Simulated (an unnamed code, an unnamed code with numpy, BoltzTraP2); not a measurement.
## LiCuI2 (invented, CuAu-ordered zincblende type): |S| of electrons against n = N_ionised, fitted and tested on a withheld row

System: LiCuI2 (invented, CuAu-ordered zincblende type), 1 Li, 1 Cu and 2 I in the cell, space group P-4m2. Cell as run: a = 4.297, b = 4.297, c = 6.207 Å, angles 90.0, 90.0, 90.0°, 4 atoms. From the study “What limits the mobility in LiCuI2 (invented, CuAu-ordered zincblende type)”.

Method: DFT PBEsol, scalar-relativistic, plane waves, PAW (unnamed code). Settings shared by all rows: cutoff 420 eV. The relaxation-time mobilities include in-scattering, computed again from the inputs after a first pass without it. The continuum model cannot tell whether a carrier traps itself on a few atoms, as holes do in many halides and oxides. Two models stand side by side: the polaron model dresses the carrier and counts polar modes alone, while the relaxation-time model keeps the bare mass and adds acoustic and impurity scattering, so their mobilities need not agree. Hellwarth's formula also reads low where kT is well under the phonon energy, by about 3kT/2ħω. These are closed-form models on parabolic, isotropic bands, good for trends.

Parabolic valleys; elastic rates added, polar scattering with in-scattering (Rode's ladder).

Computed values, one withheld:

| n = N_ionised (cm⁻³) | \|S\| of electrons (μV/K) |
| --- | --- |
| 1.000e15 | 867 |
| 1.000e16 | 674 |
| 1.000e17 | ? |
| 1.000e18 | 320 |
| 1.000e19 | 149 |
| 1.000e20 | 44 |

Choose a law, fit it, and give the withheld |S| of electrons (n = N_ionised = 1.000e17 cm⁻³).

**Law.** For a non-degenerate semiconductor the Seebeck coefficient moves by (k/e) ln 10 = 198 μV/K for each decade of carriers, a straight line in log10 n. Only rows with |S| over 200 μV/K (a picked bound, near the onset of degeneracy) and past any maximum of |S| are used. In symbols, S = c0 + c1 log10 n, with |S| of electrons in μV/K.

**Fit.** Least squares on 3 rows: the means are 16.3333 for log10 n and 620.333 for the value; the sums about the means are Sxx = 4.66667 and Sxy = -847.333. So c1 = Sxy/Sxx = -181.57 and c0 = 620.333 − c1 × 16.3333 = 3586.

| n = N_ionised (cm⁻³) | log10 n | computed | fit | computed − fit |
| --- | --- | --- | --- | --- |
| 1.000e15 | 15 | 867 | 862.5 | 4.5 |
| 1.000e16 | 16 | 674 | 680.9 | -6.9 |
| 1.000e18 | 18 | 320 | 317.7 | 2.3 |

The slope is -182 μV/K a decade, 92 % of the non-degenerate 198.

**Prediction.** At n = N_ionised = 1.000e17 cm⁻³, log10 n = 17, so the law predicts 499.3 μV/K. The computed value is 493 μV/K, 6.3 below the prediction (1.3 % of it). The row lies between fitted rows, so this is an interpolation.

Wall times in the study that this comes from, which may hold more runs than are used here (PBEsol, LiCuI2, 4 atoms), all on 2 threads of Intel Xeon Platinum 8559C (Emerald Rapids), shared host:

| program | run | k-mesh | cutoff | dense mesh | runs | wall time |
| --- | --- | --- | --- | --- | --- | --- |
| unnamed code | SCF | 4×4×4 | 420 eV | – | 1 | 1.9 s |
| unnamed code | cell relaxation | 4×4×4 | 420 eV | – | 1 | 9.2 s |
| unnamed code | cell relaxation | 6×6×6 | 420 eV | – | 2 | 20 to 22 s each |
| unnamed code | SCF, dense-mesh levels and bands, from a saved state | 6×6×6 | 420 eV | 14×14×10 | 1 | 21 s |
| unnamed code | SCF and states at listed k-points, from a saved state | 6×6×6 | 420 eV | – | 1 | 19 s |
| BoltzTraP2 | BoltzTraP2 interpolation and integration | – | – | 14×14×10 | 1 | 3.3 s |
| unnamed code | relaxation of atoms and states at listed k-points | 6×6×4 | 420 eV | – | 6 | 10 to 18 s each |
| unnamed code | SCF | 6×6×4 | 420 eV | – | 1 | 2.8 s |
| unnamed code | DFPT phonons | 6×6×6 | 420 eV | – | 1 | 2.5 min |

[Hosts, paths, dates, database ids (printed as entryN), source tags and the programs' standing remarks are cut or masked in the printed files.]
